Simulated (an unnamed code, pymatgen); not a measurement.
## Indexing a powder pattern

Radiation: neutrons of λ = 2.52 Å. One phase. It contains La, Fe, Al and Be.

Calculated pattern (pymatgen): kinematic powder neutron diffraction, constant wavelength, bound coherent scattering lengths of natural elements, Lorentz factor 1/(sin² θ cos θ), nuclear scattering alone, no thermal factor. Listed are lines of intensity 1 or more between 0° and 80°.

| 2θ (°) | d (Å) | I |
| --- | --- | --- |
| 39.887 | 3.6940 | 22.6 |
| 53.028 | 2.8225 | 29.8 |
| 59.992 | 2.5203 | 61.6 |
| 62.107 | 2.4426 | 97.9 |
| 78.296 | 1.9958 | 100.0 |

Q: What are the crystal system, the lattice parameters and the possible space groups?

The lines index on tetragonal axes, where 1/d² = (h² + k²)/a² + l²/c². Least squares over the listed lines gives 1/a² = 0.062764 and 1/c² = 0.010519 Å⁻².

| 2θ (°) | 1/d² obs | hkl | 1/d² calc |
| --- | --- | --- | --- |
| 39.887 | 0.07328 | 101 | 0.07328 |
| 53.028 | 0.12553 | 110 | 0.12553 |
| 59.992 | 0.15743 | 103 | 0.15743 |
| 62.107 | 0.16760 | 112 | 0.16760 |
| 78.296 | 0.25105 | 200 | 0.25105 |

Cell: a = 3.9916 Å, c = 9.7503 Å; volume 155.3 Å³.

All indices obey h+k+l=2n, so the lattice is body-centred (I). The space group sets no further condition on zones or rows. Absences alone leave I4, I-4, I4/m, I422, I4mm, I-4m2, I-42m and I4/mmm; intensities must choose among them. The listed lines don't settle it: they also obey conditions that the true group lacks (for one, 00l: l=4n), since the lines that break them are weak, overlapped or out of range. Groups such as I4_1 and I4_122, each with conditions of its own, can't be excluded from this list.

The lines alone don't give the cell's content. In the model, 2 formula units of LaBeAlFe2 fill the cell, 15.5 Å³ a site, density 6.13 g/cm³.

The structure behind the pattern is LaBeAlFe2 in I-4m2 (no. 119):

| site | atom | x | y | z |
| --- | --- | --- | --- | --- |
| 2a | La | 0 | 0 | 0 |
| 4e | Fe | 0 | 0 | 0.3902 |
| 2c | Al | 0 | 1/2 | 1/4 |
| 2d | Be | 1/2 | 0 | 1/4 |

The structure is made up (other elements in a known structure type) and was relaxed with DFT (PBEsol) in that symmetry; it need not be stable.

Wall times of the underlying runs (LaBeAlFe2), all on 4 threads of AMD EPYC 7B13 (Zen 3), shared host:

| program | run | level | atoms | k-mesh | cutoff | wall time |
| --- | --- | --- | --- | --- | --- | --- |
| pymatgen | neutron powder pattern | – | – | – | – | 1.4 s |
| unnamed code | cell relaxation | PBEsol, spin-polarised | 5 | 9×9×9 | 420 eV | 92 s |

[A formula made up here can match a known compound.]
